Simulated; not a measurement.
## K on Ta(110): change of the work function

How does K on the shortbridge site change the work function of Ta(110) as the layer fills?

Calculated with an electronic-structure code; plane-wave DFT, PBE-D3(BJ), built-in PAW, in the first sound run; inputs show where later runs differ.

## 1. The structure

The cell holds 4 atoms: 4 Ta. Cell: a = 2.867 Å, b = 2.867 Å, c = 25.022 Å, α = 90.0°, β = 90.0°, γ = 70.5°. Vacuum lies along c.

## 2. The clean slab

The bare slab comes first, as the zero from which every change is counted. The two lowest layers are held at bulk places and the upper ones relax. The dipole correction removes the false field that a one-sided slab makes across the periodic vacuum, so each face gets a flat vacuum level of its own.

Contents of input.yaml:

```yaml
crystal:
  lattice:
    - [2.3405234457, -1.655, 0.0]
    - [2.3405234457, 1.655, 0.0]
    - [0.0, 0.0, 25.0215703372]
  atoms:
    - { symbol: Ta, position: [0.0, 0.0, 0.3596896549] }
    - { symbol: Ta, position: [0.5, 0.5, 0.453229885] }
    - { symbol: Ta, position: [0.0, 0.0, 0.546770115] }
    - { symbol: Ta, position: [0.5, 0.5, 0.6403103451] }
kpoints:
  mp_grid: { grid: [11, 11, 1] }
hamiltonian:
  xc: pbe
  dispersion: d3bj
scf:
  occupations: { method: fermi_dirac, width: 0.1 }
  convergence: { dr2_threshold: 1.0e-08 }
efield:
  axis: 3
  dipole_correction: true
  ramp_position: 0.97
  ramp_width: 0.06
relax:
  f_tol: 0.02
  max_steps: 60
  constraints: [{ sites: [0, 1] }]
output:
  write_potential: true
  write_density: true
  volumetric_format: npy
```

The run is started by

```bash
$ dft run input.yaml --threads 4 --pin off --max-ram 6144MiB --backend cpu --events-out ev --progress --plain --runs-dir out
```

Numbers of over 12 decimals in the logs are rounded to 6 here.

What it wrote:

```text
Engine: dft, aarch64-unknown-linux-gnu
Pseudopotentials: kind: paw
Pseudopotential: Ta, paw, valence charge 13, recommended cutoff 420 eV (normal), Ta.paw
Functional definition: PBE
  parameter kappa = 0.804
  parameter beta = 0.066725
  exchange = pbe_x(kappa = kappa, mu = beta*pi^2/3)
  correlation = pbe_c(beta = beta)
Crystal: 4 atoms, lattice volume = 193.845 Å³
Basis set: ecut = 420 eV, 3793 PW (Γ), exchange–correlation on 40×40×360 points (8 copies of the dense FFT grid, shifted against one another)
Bands: 32, of which v1, the nominal top of the filled ones, is band 26 counted from 1 (25 counted from 0)
Symmetry: 4 space group operations
k-points: 36 of 121
Non-local potential: Ta, projectors of the file, l = 0: 3, l = 1: 2, l = 2: 2, l = 3: 1
PAW form: soft (Blöchl's): semilocal exchange-correlation on the pseudo side does not see the compensation charge
PAW one-centre angular grid: Ta, 590 points (default); XC on 64 Gauss nodes
Initial density: superposition of atomic densities (neutral atoms: chi_scale 0, normalization atom), corrected by the library's trained network
Initial wavefunctions: pseudopotential atomic-orbital guess
Functional: x = pbe(κ = 0.804, μ = 0.219515), c = pbe(β = 0.066725)
SCF iter   1: F=—  HF=-39728.703742 eV  |F-HF|=—  |Δ(HF+E_count)|=         —  Δρ=5.74e-3  dr2=1.29e0  ethr=1.77e-3  p=0.000 e·Å  D=2.87e-15 V/Å  ΔV_dip=-0.00 eV  dr2_dipole=4.39e-7  V_vac-E_F(+/−)=4.99/4.99 eV  ⟨swp⟩=7.2  Hψ=5576  notcnv=0
efield: sawtooth ramp at fractional position 0.9700 (set: `efield.ramp_position`, or a place that a band, a saddle search or an elastic batch's reference lends), width 0.0600; the density the first Hamiltonian is built on has a dipole p = 0.000 e·Å; the dipole correction subtracts the counter field D = 2.87e-15 V/Å, which shifts the + side's vacuum level by -0.00 eV against the − side's; the planar-averaged density in the ramp window peaks in size at 1.7e-5 e/Å³
preconditioner: auto → LDOS  [metal: Δε(μ)=0.046 eV  Ē_g=3.857 eV  σ=0.100 eV  W_gap=0.12  n_scr=16 (ndim 8)  ℏωp=11.9 eV  f_vac=0.544  D(μ)=5.13/eV (n_scr^D=16)  β→1.0]
SCF iter   2: F=—  HF=-39728.660831 eV  |F-HF|=—  |Δ(HF+E_count)|=   4.29e-2  Δρ=1.67e-3  dr2=2.11e-2  ethr=1.77e-3  p=0.000 e·Å  D=8.43e-6 V/Å  ΔV_dip=-0.00 eV  dr2_dipole=7.31e-7  V_vac-E_F(+/−)=4.81/4.81 eV  ⟨swp⟩=1.6  Hψ=1466  notcnv=0
SCF iter   3: F=—  HF=-39728.661284 eV  |F-HF|=—  |Δ(HF+E_count)|=   4.53e-4  Δρ=4.43e-4  dr2=2.61e-3  ethr=4.06e-5  p=-0.000 e·Å  D=-7.82e-7 V/Å  ΔV_dip=0.00 eV  dr2_dipole=1.41e-8  V_vac-E_F(+/−)=4.83/4.83 eV  ⟨swp⟩=2.1  Hψ=1567  notcnv=0
SCF iter   4: F=—  HF=-39728.661296 eV  |F-HF|=—  |Δ(HF+E_count)|=   1.19e-5  Δρ=1.28e-4  dr2=3.01e-5  ethr=5.02e-6  p=-0.000 e·Å  D=-7.56e-7 V/Å  ΔV_dip=0.00 eV  dr2_dipole=4.80e-10  V_vac-E_F(+/−)=4.82/4.82 eV  ⟨swp⟩=2.1  Hψ=1523  notcnv=0
SCF iter   5: F=—  HF=-39728.661299 eV  |F-HF|=—  |Δ(HF+E_count)|=   3.08e-6  Δρ=3.69e-5  dr2=2.38e-6  ethr=5.78e-8  p=-0.000 e·Å  D=-7.73e-7 V/Å  ΔV_dip=0.00 eV  dr2_dipole=1.96e-11  V_vac-E_F(+/−)=4.82/4.82 eV  ⟨swp⟩=3.1  Hψ=2302  notcnv=0
SCF iter   6: F=—  HF=-39728.661180 eV  |F-HF|=—  |Δ(HF+E_count)|=   1.19e-4  Δρ=1.37e-5  dr2=8.21e-7  ethr=4.58e-9  p=-0.000 e·Å  D=-2.30e-7 V/Å  ΔV_dip=0.00 eV  dr2_dipole=2.75e-12  V_vac-E_F(+/−)=4.82/4.82 eV  ⟨swp⟩=2.4  Hψ=2082  notcnv=0
SCF iter   7: F=—  HF=-39728.661180 eV  |F-HF|=—  |Δ(HF+E_count)|=   1.32e-7  Δρ=3.01e-6  dr2=2.00e-8  ethr=1.58e-9  p=-0.000 e·Å  D=-1.70e-7 V/Å  ΔV_dip=0.00 eV  dr2_dipole=8.98e-13  V_vac-E_F(+/−)=4.82/4.82 eV  ⟨swp⟩=2.3  Hψ=1940  notcnv=0
SCF iter   8: F=-39728.661180 eV  HF=-39728.661180 eV  |F-HF|=6.36e-9  |Δ(HF+E_count)|=   5.46e-8  Δρ=8.65e-7  dr2=2.50e-9  ethr=1.92e-11  p=-0.000 e·Å  D=-6.89e-8 V/Å  ΔV_dip=0.00 eV  dr2_dipole=8.68e-14  V_vac-E_F(+/−)=4.82/4.82 eV  ⟨swp⟩=10.8  Hψ=8617  notcnv=0
SCF 1 converged in 8 iterations: F = -39728.661180 eV  dr2 = 2.50e-9
  greatest PAW one-centre occupation: 0.999 electrons in one spin orbital (limit 2), on the Ta atom at site 3 (counted from 0), in its partial waves of l = 0
relax step   1: F+E_penalty+E_count = -39728.66117981 eV  Δ(F+E_penalty+E_count) = +0.000e0 eV  max|allowed force component| = 5.566e-1 eV/Å  Δτ_max = 0.0000 Å  (8 SCF iters, accepted)
Initial density: handed on by an earlier stage of this run
Initial wavefunctions: those handed on with the density
iter 1 solved again at ethr=2.87e-3 eV; its pass at ethr=3.10e-3 eV (dr2=1.49e0 eV) is discarded
SCF iter   1: F=—  HF=-39728.772473 eV  |F-HF|=—  |Δ(HF+E_count)|=         —  Δρ=9.92e-3  dr2=1.25e0  ethr=2.87e-3  p=0.000 e·Å  D=6.92e-7 V/Å  ΔV_dip=-0.00 eV  dr2_dipole=3.82e-2  V_vac-E_F(+/−)=4.85/4.85 eV  ⟨swp⟩=1.0  Hψ=4652  notcnv=0
efield: sawtooth ramp at fractional position 0.9700 (set: `efield.ramp_position`, or a place that a band, a saddle search or an elastic batch's reference lends), width 0.0600; the density the first Hamiltonian is built on has a dipole p = 0.000 e·Å; the dipole correction subtracts the counter field D = 6.92e-7 V/Å, which shifts the + side's vacuum level by -0.00 eV against the − side's; the planar-averaged density in the ramp window peaks in size at 8.3e-6 e/Å³
preconditioner: auto → LDOS  [metal: Δε(μ)=0.017 eV  Ē_g=3.962 eV  σ=0.100 eV  W_gap=0.04  n_scr=16 (ndim 8)  ℏωp=11.9 eV  f_vac=0.554  D(μ)=4.69/eV (n_scr^D=16)  β→1.0]
SCF iter   2: F=—  HF=-39728.709717 eV  |F-HF|=—  |Δ(HF+E_count)|=   6.28e-2  Δρ=5.43e-3  dr2=2.94e-1  ethr=2.40e-3  p=0.014 e·Å  D=1.30e-2 V/Å  ΔV_dip=-0.32 eV  dr2_dipole=2.03e-4  V_vac-E_F(+/−)=4.49/4.81 eV  ⟨swp⟩=2.9  Hψ=1799  notcnv=0
SCF iter   3: F=—  HF=-39728.682685 eV  |F-HF|=—  |Δ(HF+E_count)|=   2.70e-2  Δρ=1.76e-3  dr2=3.02e-2  ethr=5.66e-4  p=0.006 e·Å  D=5.49e-3 V/Å  ΔV_dip=-0.14 eV  dr2_dipole=1.67e-3  V_vac-E_F(+/−)=4.69/4.83 eV  ⟨swp⟩=2.9  Hψ=2149  notcnv=0
SCF iter   4: F=—  HF=-39728.678663 eV  |F-HF|=—  |Δ(HF+E_count)|=   4.02e-3  Δρ=3.86e-4  dr2=6.24e-4  ethr=5.81e-5  p=0.006 e·Å  D=5.95e-3 V/Å  ΔV_dip=-0.15 eV  dr2_dipole=1.76e-6  V_vac-E_F(+/−)=4.68/4.83 eV  ⟨swp⟩=2.7  Hψ=1995  notcnv=0
SCF iter   5: F=—  HF=-39728.678814 eV  |F-HF|=—  |Δ(HF+E_count)|=   1.51e-4  Δρ=1.25e-4  dr2=4.95e-5  ethr=1.20e-6  p=0.006 e·Å  D=5.73e-3 V/Å  ΔV_dip=-0.14 eV  dr2_dipole=1.33e-6  V_vac-E_F(+/−)=4.68/4.82 eV  ⟨swp⟩=2.2  Hψ=1637  notcnv=0
SCF iter   6: F=—  HF=-39728.678822 eV  |F-HF|=—  |Δ(HF+E_count)|=   8.31e-6  Δρ=3.75e-5  dr2=1.55e-5  ethr=9.53e-8  p=0.006 e·Å  D=5.44e-3 V/Å  ΔV_dip=-0.14 eV  dr2_dipole=4.09e-6  V_vac-E_F(+/−)=4.69/4.82 eV  ⟨swp⟩=2.7  Hψ=2062  notcnv=0
[...]
preconditioner: auto → LDOS  [metal: Δε(μ)=0.042 eV  Ē_g=3.880 eV  σ=0.100 eV  W_gap=0.10  n_scr=16 (ndim 8)  ℏωp=11.9 eV  f_vac=0.553  D(μ)=5.15/eV (n_scr^D=16)  β→1.0]
SCF iter   2: F=—  HF=-39728.701981 eV  |F-HF|=—  |Δ(HF+E_count)|=   8.81e-3  Δρ=2.21e-3  dr2=2.92e-2  ethr=3.79e-4  p=0.002 e·Å  D=1.59e-3 V/Å  ΔV_dip=-0.04 eV  dr2_dipole=1.09e-3  V_vac-E_F(+/−)=4.79/4.83 eV  ⟨swp⟩=2.0  Hψ=2009  notcnv=0
SCF iter   3: F=—  HF=-39728.698267 eV  |F-HF|=—  |Δ(HF+E_count)|=   3.71e-3  Δρ=7.14e-4  dr2=4.29e-3  ethr=5.62e-5  p=0.004 e·Å  D=3.49e-3 V/Å  ΔV_dip=-0.09 eV  dr2_dipole=4.19e-5  V_vac-E_F(+/−)=4.74/4.83 eV  ⟨swp⟩=2.4  Hψ=2092  notcnv=0
SCF iter   4: F=—  HF=-39728.697521 eV  |F-HF|=—  |Δ(HF+E_count)|=   7.46e-4  Δρ=1.78e-4  dr2=1.57e-4  ethr=8.24e-6  p=0.003 e·Å  D=2.94e-3 V/Å  ΔV_dip=-0.07 eV  dr2_dipole=1.19e-5  V_vac-E_F(+/−)=4.75/4.83 eV  ⟨swp⟩=2.8  Hψ=1945  notcnv=0
SCF iter   5: F=—  HF=-39728.697534 eV  |F-HF|=—  |Δ(HF+E_count)|=   1.34e-5  Δρ=4.67e-5  dr2=1.14e-5  ethr=3.01e-7  p=0.003 e·Å  D=2.70e-3 V/Å  ΔV_dip=-0.07 eV  dr2_dipole=4.41e-9  V_vac-E_F(+/−)=4.76/4.83 eV  ⟨swp⟩=2.1  Hψ=1782  notcnv=0
SCF iter   6: F=—  HF=-39728.697531 eV  |F-HF|=—  |Δ(HF+E_count)|=   3.12e-6  Δρ=1.45e-5  dr2=8.41e-7  ethr=2.18e-8  p=0.003 e·Å  D=2.69e-3 V/Å  ΔV_dip=-0.07 eV  dr2_dipole=8.98e-8  V_vac-E_F(+/−)=4.76/4.83 eV  ⟨swp⟩=2.3  Hψ=1881  notcnv=0
SCF iter   7: F=—  HF=-39728.697408 eV  |F-HF|=—  |Δ(HF+E_count)|=   1.23e-4  Δρ=4.78e-6  dr2=8.41e-8  ethr=1.62e-9  p=0.003 e·Å  D=2.66e-3 V/Å  ΔV_dip=-0.07 eV  dr2_dipole=3.27e-9  V_vac-E_F(+/−)=4.76/4.83 eV  ⟨swp⟩=2.7  Hψ=2081  notcnv=0
SCF iter   8: F=-39728.697408 eV  HF=-39728.697408 eV  |F-HF|=1.17e-8  |Δ(HF+E_count)|=   2.38e-8  Δρ=1.46e-6  dr2=6.00e-9  ethr=1.92e-11  p=0.003 e·Å  D=2.67e-3 V/Å  ΔV_dip=-0.07 eV  dr2_dipole=8.96e-11  V_vac-E_F(+/−)=4.76/4.83 eV  ⟨swp⟩=11.1  Hψ=8978  notcnv=0
SCF 3 converged in 8 iterations: F = -39728.697408 eV  dr2 = 6.00e-9
relax step   3: F+E_penalty+E_count = -39728.69740822 eV  Δ(F+E_penalty+E_count) = -1.870e-2 eV  max|allowed force component| = 9.193e-2 eV/Å  Δτ_max = 0.0407 Å  (8 SCF iters, accepted)
[...]
relax step   4: F+E_penalty+E_count = -39728.69758430 eV  Δ(F+E_penalty+E_count) = -1.761e-4 eV  max|allowed force component| = 4.419e-2 eV/Å  Δτ_max = 0.0275 Å  (8 SCF iters, accepted)
SCF iter   1: F=—  HF=-39728.698835 eV  |F-HF|=—  |Δ(HF+E_count)|=         —  Δρ=1.04e-3  dr2=2.80e-2  ethr=5.61e-4  p=0.003 e·Å  D=2.65e-3 V/Å  ΔV_dip=-0.07 eV  dr2_dipole=5.07e-3  V_vac-E_F(+/−)=4.76/4.83 eV  ⟨swp⟩=2.1  Hψ=1900  notcnv=0
efield: sawtooth ramp at fractional position 0.9700 (set: `efield.ramp_position`, or a place that a band, a saddle search or an elastic batch's reference lends), width 0.0600; the density the first Hamiltonian is built on has a dipole p = 0.003 e·Å; the dipole correction subtracts the counter field D = 2.65e-3 V/Å, which shifts the + side's vacuum level by -0.07 eV against the − side's; the planar-averaged density in the ramp window peaks in size at 6.4e-6 e/Å³
preconditioner: auto → LDOS  [metal: Δε(μ)=0.046 eV  Ē_g=3.885 eV  σ=0.100 eV  W_gap=0.11  n_scr=16 (ndim 8)  ℏωp=11.9 eV  f_vac=0.551  D(μ)=5.11/eV (n_scr^D=16)  β→1.0]
SCF iter   2: F=—  HF=-39728.698249 eV  |F-HF|=—  |Δ(HF+E_count)|=   5.86e-4  Δρ=2.62e-4  dr2=4.83e-4  ethr=5.39e-5  p=0.003 e·Å  D=3.25e-3 V/Å  ΔV_dip=-0.08 eV  dr2_dipole=2.38e-9  V_vac-E_F(+/−)=4.74/4.82 eV  ⟨swp⟩=1.0  Hψ=1440  notcnv=0
SCF iter   3: F=—  HF=-39728.698194 eV  |F-HF|=—  |Δ(HF+E_count)|=   5.49e-5  Δρ=1.32e-4  dr2=2.07e-4  ethr=9.30e-7  p=0.003 e·Å  D=2.76e-3 V/Å  ΔV_dip=-0.07 eV  dr2_dipole=2.91e-5  V_vac-E_F(+/−)=4.76/4.82 eV  ⟨swp⟩=2.8  Hψ=2124  notcnv=0
SCF iter   4: F=—  HF=-39728.698185 eV  |F-HF|=—  |Δ(HF+E_count)|=   8.58e-6  Δρ=4.91e-5  dr2=3.78e-5  ethr=3.99e-7  p=0.003 e·Å  D=2.80e-3 V/Å  ΔV_dip=-0.07 eV  dr2_dipole=2.97e-6  V_vac-E_F(+/−)=4.76/4.83 eV  ⟨swp⟩=1.8  Hψ=1442  notcnv=0
SCF iter   5: F=—  HF=-39728.698175 eV  |F-HF|=—  |Δ(HF+E_count)|=   9.94e-6  Δρ=1.19e-5  dr2=2.26e-6  ethr=7.27e-8  p=0.003 e·Å  D=2.78e-3 V/Å  ΔV_dip=-0.07 eV  dr2_dipole=4.67e-7  V_vac-E_F(+/−)=4.76/4.83 eV  ⟨swp⟩=1.3  Hψ=1254  notcnv=0
SCF iter   6: F=—  HF=-39728.698054 eV  |F-HF|=—  |Δ(HF+E_count)|=   1.21e-4  Δρ=2.41e-6  dr2=5.53e-8  ethr=4.35e-9  p=0.003 e·Å  D=2.76e-3 V/Å  ΔV_dip=-0.07 eV  dr2_dipole=2.29e-9  V_vac-E_F(+/−)=4.76/4.83 eV  ⟨swp⟩=2.2  Hψ=1669  notcnv=0
SCF iter   7: F=-39728.698054 eV  HF=-39728.698054 eV  |F-HF|=2.84e-9  |Δ(HF+E_count)|=   1.64e-8  Δρ=8.38e-7  dr2=2.98e-9  ethr=1.92e-11  p=0.003 e·Å  D=2.75e-3 V/Å  ΔV_dip=-0.07 eV  dr2_dipole=4.84e-11  V_vac-E_F(+/−)=4.76/4.83 eV  ⟨swp⟩=11.1  Hψ=9107  notcnv=0
SCF 5 converged in 7 iterations: F = -39728.698054 eV  dr2 = 2.98e-9
relax step   5: F+E_penalty+E_count = -39728.69805434 eV  Δ(F+E_penalty+E_count) = -4.700e-4 eV  max|allowed force component| = 1.565e-3 eV/Å  Δτ_max = 0.0148 Å  (7 SCF iters, accepted)
NSCF: frozen V_eff on 36 k-points
the band table was solved once a step of the walk had ended and its energy, with any forces and stress, was formed, with the checks that follow a solve (5942 applications of the Hamiltonian). They found nothing against the state; the energy, forces and stress were not computed again (output.eigenvalues in the input reference)
SCF converged after 7 iterations
Free energy (F): -39728.698054 eV
Harris-Foulkes:  -39728.698054 eV  (|F-HF|=2.84e-9)
Internal energy: -39728.526910 eV  (E = F + TS)
E sigma→0 (E₀):  -39728.612482 eV
Entropy (-TS):   -0.171145 eV (-42.786 meV/atom)
Fermi energy:    4.105969 eV
Dipole field:    D = 0.002755 V/Å  (p = 0.002952 e·Å, saw-weighted, corrected)
Work function:   Φ+ = 4.7565 eV   Φ− = 4.8254 eV
Levels:          The Fermi level and band energies are counted from a zero that moves with the ramp; work functions are not
--- Per-component energies (eV) ---
  E_band       = -1175.884434
  E_kinetic    = 1458.816433
  E_local      = -56101.221494  (includes V_loc(G=0)·N_el)
  E_nonlocal   = 60.011433
  E_hartree    = 27334.641718
  E_xc         = -870.452392
  E_vxc        = -811.668113  (∫ρ·V_xc dr)
  E_paw        = -33586.091685  (= ΣΔE_a)
  E_vpaw       = -451.119195  (= ΣTr[D̂ρ^β])
  E_aug_tail   = 0.000572  (compensation charges beyond the density's cutoff)
  E_efield     = 0.000004  (sawtooth field / dipole correction)
  E_vefield    = 0.006208  (∫n·V_field dr)
  E_ewald      = 21977.678889
  E_disp       = -1.910388  (pairwise vdW)
  E_smearing   = -0.171145  (= −TS)
  E_closure    = 0.000000  (closes the sum)
  Σ components = -39728.698054   (vs F -39728.698054, Δ=0.00e0)
--- Forces (eV/Å), atoms counted from 1 ---
  atom   1  Ta     0.00000000     0.00000000     0.55980910
  atom   2  Ta     0.00000000     0.00000000    -0.55869252
  atom   3  Ta     0.00000000     0.00000000     0.00042759
  atom   4  Ta     0.00000000     0.00000000    -0.00156468
  max |Σ_I F_I| component: 2.05e-5 eV/Å
--- Band table (eV; the first three rows and the last of 36) ---
  k-point 0: bands = [... 22 lower, 3.5967, 3.7864, 3.9038, 4.4707, 4.5590, 4.7248, 5.0330, 5.4187, ... 2 higher]
  k-point 1: bands = [... 22 lower, 3.5012, 3.7607, 3.8939, 4.2123, 4.4701, 4.8023, 5.0498, 5.1679, ... 2 higher]
  k-point 2: bands = [... 22 lower, 3.3219, 3.5721, 3.7213, 3.8586, 4.0774, 4.3273, 5.3683, 5.5137, ... 2 higher]
  k-point 35: bands = [... 22 lower, 2.7355, 3.3353, 3.9133, 5.4500, 5.6014, 6.2736, 6.5911, 6.8545, ... 2 higher]
--- Relaxed structure (5 steps of the walk, 5 accepted, 0 SCFs on fresh bases) ---
  F+E_penalty+E_count = -39728.69805434 eV   max|allowed force component| = 1.565e-3 eV/Å
  atoms:
    - { symbol: Ta, position: [0.0, 0.0, 0.3596896549] }
    - { symbol: Ta, position: [0.5, 0.5, 0.453230] }
    - { symbol: Ta, position: [0.0, 0.0, 0.545504] }
    - { symbol: Ta, position: [0.5, 0.5, 0.634660] }
```

Elapsed: 40 s, on 4 threads of Arm Neoverse N1, shared host; peak memory 0.59 GiB; 2.6 min of CPU time.

Relaxation path:

```csv
step,energy less that of the first step (eV),largest force component (eV/Å)
1,0.0000,0.5566
2,-0.0175,0.5943
3,-0.0362,0.0919
4,-0.0364,0.0442
5,-0.0369,0.0016
```

The run keeps the 4 symmetry operations that it works with, so distortions that break them were not tested.

The atoms that moved most (Å):

```csv
atom,dx,dy,dz,length
Ta4,0.000,0.000,-0.141,0.141
Ta3,0.000,0.000,-0.032,0.032
```

Numbers from this step:

```
energy at zero smearing        : -39728.6125 eV
work function, upper face      : 4.756 eV
work function, lower face      : 4.825 eV
dipole along the normal        : 0.002952 e·Å
step between the vacuum levels : -0.06894 eV
```

Running mean over 2.341 Å of the planar mean; the ramp of the sawtooth is left out. Electron's electrostatic potential energy less the Fermi level against z:

```csv
z (Å),electron's electrostatic potential energy less the Fermi level (eV)
4,4.82
5,4.81
6,4.63
7,2.96
8,-5.20
9,-10.1
10,-10.0
11,-9.99
12,-10.2
13,-10.2
14,-10.4
15,-11.0
16,-10.1
17,-4.03
18,3.34
19,4.61
20,4.74
21,4.76
```

The relaxation took 5 steps and lowered the energy by 0.037 eV; the largest force on the free atoms ends at 0.0016 eV/Å.

The work function of the upper face is 4.76 eV.

(Continued in part 2 of 4.)

[Logs are printed without paths, hosts, clocks, repeated set-up lines and the standing remarks that a program may print on its own settings, such as how far it seeks lower states.]

[Hosts, paths, dates, database ids (printed as entryN), source tags and the programs' standing remarks are cut or masked in the printed files.]

[Maps of the electrostatic potential energy from the program leave out the sawtooth potential of an applied field or a dipole correction, so their vacuum need not be flat; planar profiles and work functions include it.]
